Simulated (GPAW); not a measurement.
# 1 ML Co on Ag(001), 2 substrate layers: cost and accuracy of the functional, part 2 of 2

Two starts of 1 ML Co on Ag(001), 2 substrate layers are run at each set of the functional. What moves?

GPAW 26.7.0; several functionals; plane waves with GPAW's PAW setups, scalar-relativistic.

So far, largest spin moment in the augmentation sphere (μB): step 2 (rung 1 (LDA), start ferro +) 1.88; step 3 (rung 1 (LDA), start antiferro q=(1/2,1/2,0) +-) 1.72; step 5 (rung 2 (revPBE), start antiferro q=(1/2,1/2,0) +-) 1.86; step 6 (rung 3 (PBE), start ferro +) 1.94; step 7 (rung 3 (PBE), start antiferro q=(1/2,1/2,0) +-) 1.84.

### 8. Set 4 (RPBE), start ferro +

Level of this step: RPBE; plane waves with GPAW's PAW setups, scalar-relativistic (GPAW).

File order1.py:

```python
import json
import numpy as np
from ase import Atoms
from ase.parallel import paropen, parprint
from gpaw import GPAW

atoms = Atoms(['Ag', 'Ag', 'Co'],
    cell=[[2.888885, 0.0, 0.0],
         [0.0, 2.888885, 0.0],
         [0.0, 0.0, 17.799791]],
    scaled_positions=[[0.0, 0.0, 0.393263],
         [0.5, 0.5, 0.508026],
         [0.0, 0.0, 0.606737]],
    pbc=True,
    magmoms=[0.0, 0.0, 2.0])
atoms.calc = GPAW(mode={'name': 'pw', 'ecut': 550},
    xc='RPBE',
    kpts={'size': (10, 10, 1), 'gamma': True},
    occupations={'name': 'fermi-dirac', 'width': 0.1},
    convergence={'density': 1e-05, 'energy': 1e-05},
    maxiter=200,
    symmetry={'tolerance': 1e-4},
    txt='order1.txt')
e = atoms.get_potential_energy(force_consistent=True)
res = {'free_energy': e, 'energy_sigma0': atoms.get_potential_energy(), 'fermi_energy': atoms.calc.get_fermi_level()}
res['moments'] = atoms.get_magnetic_moments().tolist()
res['total'] = atoms.get_magnetic_moment()
parprint('site moments (muB):', np.round(res['moments'], 3))
parprint(f"total moment: {res['total']:.3f} muB")
parprint(f'free energy: {e:.6f} eV')
atoms.calc.write('order1.gpw')
with paropen('results.json', 'w') as f:
    json.dump(res, f)
```

The run is started by

```console
> OMP_NUM_THREADS=1 mpirun -n 2 gpaw python order1.py > order1.log
```

Log:

```text
Input parameters:
  mode=PW(ecut=550),
  convergence={'density': 1e-05, 'energy': 1e-05},
  kpts=MonkhorstPack(size=(10, 10, 1), gamma=True),
  maxiter=200,
  occupations=Occupations(name='fermi-dirac', width=0.1),
  symmetry=Symmetry(tolerance=0.0001),
  xc=XC(name='RPBE')

Diagonalizing LCAO Hamiltonian
Converting LCAO to pw mode
   .------.
  /|      |
 * |      |
 | |      |
 | |      |
 | |      |
 | |      |
 | |      |
[...]
Co|      |
 | | Ag   |
[...]
Ag|      |
[...]
| |      |
 | |      |
 | |      |
[...]
|iter:   4|      20s |  -10.261144 | -2.03 | -1.32 |  +1.9276|
|iter:   5|      27s |  -10.202640 | -2.47 | -1.52 |  +1.9253|
|iter:   6|      34s |  -10.193777 | -2.65 | -1.64 |  +1.9340|
[...]
[... 99 iterations left out ...]
[...]
|iter: 113|     752s |  -10.228187c| -5.63 | -3.95 |  +1.9299|
[...]
|iter: 115|     765s |  -10.228463 | -4.71 | -3.88 |  +1.9286|
|iter: 116|     772s |  -10.227427 | -4.71 | -4.00 |  +1.9348|
|iter: 117|     778s |  -10.227321 | -6.14 | -3.84 |  +1.9356|
|iter: 118|     785s |  -10.227017c| -5.36 | -3.81 |  +1.9381|
|iter: 119|     791s |  -10.228319 | -4.37 | -3.76 |  +1.9291|
```

Run time: 13 min. Hardware: 2 MPI ranks of Arm Neoverse N1, shared host; peak memory 0.56 GiB.

The run was cut off at its time limit.

It was cut off while still iterating. More time helps where the residual falls; where it has stalled, the mixing must change.

### 9. Set 4 (RPBE), start antiferro q=(1/2,1/2,0) +-

File order2.py:

```python
import json
import numpy as np
from ase import Atoms
from ase.parallel import paropen, parprint
from gpaw import GPAW

atoms = Atoms(['Ag', 'Ag', 'Ag', 'Ag', 'Co', 'Co'],
    cell=[[5.77777, 0.0, 0.0],
         [2.888885, 2.888885, 0.0],
         [0.0, 0.0, 17.799791]],
    scaled_positions=[[0.0, 0.0, 0.393263],
         [0.5, 0.0, 0.393263],
         [0.0, 0.5, 0.508026],
         [0.5, 0.5, 0.508026],
         [0.0, 0.0, 0.606737],
         [0.5, 0.0, 0.606737]],
    pbc=True,
    magmoms=[0.0, 0.0, 0.0, 0.0, 2.0, -2.0])
atoms.calc = GPAW(mode={'name': 'pw', 'ecut': 550},
    xc='RPBE',
    kpts={'size': (5, 10, 1), 'gamma': True},
    occupations={'name': 'fermi-dirac', 'width': 0.1},
    convergence={'density': 1e-05, 'energy': 1e-05},
    maxiter=200,
    symmetry={'tolerance': 1e-4},
    txt='order2.txt')
e = atoms.get_potential_energy(force_consistent=True)
res = {'free_energy': e, 'energy_sigma0': atoms.get_potential_energy(), 'fermi_energy': atoms.calc.get_fermi_level()}
res['moments'] = atoms.get_magnetic_moments().tolist()
res['total'] = atoms.get_magnetic_moment()
parprint('site moments (muB):', np.round(res['moments'], 3))
parprint(f"total moment: {res['total']:.3f} muB")
parprint(f'free energy: {e:.6f} eV')
atoms.calc.write('order2.gpw')
with paropen('results.json', 'w') as f:
    json.dump(res, f)
```

The run is started by

```console
> OMP_NUM_THREADS=1 mpirun -n 2 gpaw python order2.py > order2.log
```

Log:

```text
UserWarning: Initial realspace grid (32,24,98) inconsistent with symmetries.
UserWarning: Initial realspace grid (32,24,98) inconsistent with symmetries.
UserWarning: Using symmetrized grid: (32,32,98).

UserWarning: Using symmetrized grid: (32,32,98).

site moments (muB): [ 0.005 -0.005  0.     0.     1.866 -1.866]
total moment: 0.000 muB
free energy: -20.337842 eV

--- order2.txt ---
Input parameters:
[...]
|         37 |        -1.727 |     1.000 |        -1.727 |     1.000 |
[...]
|         47 |         2.474 |     0.000 |         2.474 |     0.000 |
|         48 |         3.710 |     0.000 |         3.710 |     0.000 |
|         49 |         4.515 |     0.000 |         4.515 |     0.000 |
|        ... |               |           |               |           |
|         55 |         7.060 |     0.000 |         7.060 |     0.000 |

No gap
No difference between direct/indirect transitions

[key lines of the parts left out:]
Free energy:     -20.337842
Converged in 24 steps
dipole moment: (-84.642123, -33.282909, -0.013319)  # |e|*Ang
Fermi level: -0.083
```

Run time: 13 min. Hardware: 2 MPI ranks; peak memory 1.2 GiB; 27 min of CPU time.

This step gave:

```yaml
magnetization: 0 μB
final_state: antiferromagnetic
largest_moment: 1.866 μB
```

The largest moment moves by +0.02 μB from set 3, at 0.88 times its CPU time.

### 10. Set 5 (TPSS), start ferro +

order1.py is the script of step 8 with these lines changed:

```diff
@@ -16,3 +16,3 @@
 atoms.calc = GPAW(mode={'name': 'pw', 'ecut': 550},
-    xc='RPBE',
+    xc='TPSS',
     kpts={'size': (10, 10, 1), 'gamma': True},
@@ -21,2 +21,3 @@
     maxiter=200,
+    eigensolver='davidson',
     symmetry={'tolerance': 1e-4},
```

The run is started by

```console
> OMP_NUM_THREADS=1 mpirun -n 2 gpaw python order1.py > order1.log
```

Log:

```text
site moments (muB): [-0.008 -0.004  1.978]
total moment: 1.944 muB
free energy: -31.399951 eV

--- order1.txt ---
Input parameters:
  mode=PW(ecut=550),
  convergence={'density': 1e-05, 'energy': 1e-05},
  eigensolver=Davidson(niter=2),
  kpts=MonkhorstPack(size=(10, 10, 1), gamma=True),
  maxiter=200,
  occupations=Occupations(name='fermi-dirac', width=0.1),
  symmetry=Symmetry(tolerance=0.0001),
  xc=XC(name='TPSS')

[...]
|         17 |        -3.285 |     1.000 |        -3.277 |     1.000 |
|         18 |        -2.884 |     1.000 |        -1.764 |     1.000 |
[...]
|         27 |         5.488 |     0.000 |         5.526 |     0.000 |
|         28 |         7.777 |     0.000 |         7.799 |     0.000 |
|         29 |         8.848 |     0.000 |         8.895 |     0.000 |
|         30 |        11.221 |     0.000 |        11.353 |     0.000 |

No gap
No difference between direct/indirect transitions

[key lines of the parts left out:]
Free energy:     -31.399951
Converged in 30 steps
dipole moment: (-16.702558, -16.702558, -0.014613)  # |e|*Ang
Fermi level: -0.264
```

Elapsed: 7.2 min, on 2 MPI ranks; peak memory 0.82 GiB; 14 min of CPU time.

Numbers from this step:

* magnetization: 1.944 μB
* final state: ferromagnetic
* largest moment: 1.978 μB

The largest moment moves by +0.04 μB from set 3, at 2.8 times its CPU time.

### 11. Set 5 (TPSS), start antiferro q=(1/2,1/2,0) +-

order2.py is the script of step 9 with these lines changed:

```diff
@@ -19,3 +19,3 @@
 atoms.calc = GPAW(mode={'name': 'pw', 'ecut': 550},
-    xc='RPBE',
+    xc='TPSS',
     kpts={'size': (5, 10, 1), 'gamma': True},
@@ -24,2 +24,3 @@
     maxiter=200,
+    eigensolver='davidson',
     symmetry={'tolerance': 1e-4},
```

The run is started by

```console
> OMP_NUM_THREADS=1 mpirun -n 2 gpaw python order2.py > order2.log
```

Log:

```text
UserWarning: Initial realspace grid (32,24,98) inconsistent with symmetries.
UserWarning: Initial realspace grid (32,24,98) inconsistent with symmetries.
UserWarning: Using symmetrized grid: (32,32,98).

UserWarning: Using symmetrized grid: (32,32,98).

--- order2.txt ---
Input parameters:
  mode=PW(ecut=550),
  convergence={'density': 1e-05, 'energy': 1e-05},
  eigensolver=Davidson(niter=2),
  kpts=MonkhorstPack(size=(5, 10, 1), gamma=True),
  maxiter=200,
  occupations=Occupations(name='fermi-dirac', width=0.1),
  symmetry=Symmetry(tolerance=0.0001),
  xc=XC(name='TPSS')

[...]
- Maximum [total energy] change in last 3 cyles: 1e-05 eV / valence electron
- Maximum integral of absolute [eigenst]ate change: 4e-08 eV^2 / valence electron
maximum number of iterations: 200

SCF iterations
|iter     |      energy | eigst |  dens |  magmom |
|---------|-------------|-------|-------|---------|
|iter:   1|       0s |   82.203848 | +1.09 |       |  -0.0000|
|iter:   2|      90s |  -65.590062 | +0.57 | -0.76 |  +0.0000|
|iter:   3|     180s |  -63.096169 | -0.75 | -1.00 |  +0.0000|
|iter:   4|     269s |  -62.578127 | -1.18 | -1.28 |  -0.0000|
|iter:   5|     358s |  -62.041984 | -1.34 | -1.35 |  -0.0000|
|iter:   6|     447s |  -62.003303 | -1.64 | -1.64 |  -0.0000|
```

Elapsed: 9.7 min, on 2 MPI ranks; peak memory 1.5 GiB.

The run was cut off at its time limit.

It was cut off while still iterating. More time helps where the residual falls; where it has stalled, the mixing must change.

### 12. The sets together

List, by row:

```
set  functional  state from the first start  state from the second start  second less first (meV a seeded atom)  moment, first (μB)  moment, second (μB)  CPU time (s)
   1         LDA               ferromagnetic            antiferromagnetic                                  220.9               1.879                1.721          1701
   3         PBE               ferromagnetic            antiferromagnetic                                  151.1               1.943                1.841          2127
```

### 13. What came out

| Quantity | Value |
| --- | --- |
| range of the moment in the table, first start | 1.88 to 1.94 μB |
| range of CPU time | 28 min to 35 min |
| range of the energy difference | 151 to 221 meV a seeded atom |

For the first start the functionals give moments from 1.88 to 1.94 μB and energy differences from 151 to 221 meV a seeded atom; all use the same cell, so differences in their own lattice constants don't enter. The first start ends lower on every set of the table. The other start's moment moves more, from 1.7 to 1.84 μB. Sets 2, 4 and 5 gave no pair of finished runs and are missing from the table.

[Logs and program files are shortened in this print: banners, set-up blocks, solver, clock and traceback lines can be left out without a mark of their own.]

[Logs are printed without paths, hosts, clocks, repeated set-up lines and the standing remarks that a program may print on its own settings, such as how far it seeks lower states.]

[Hosts, paths, dates, database ids (printed as entryN), source tags and the programs' standing remarks are cut or masked in the printed files.]

[Where a cell is said to come from a database of computed structures, the database is the Materials Project.]
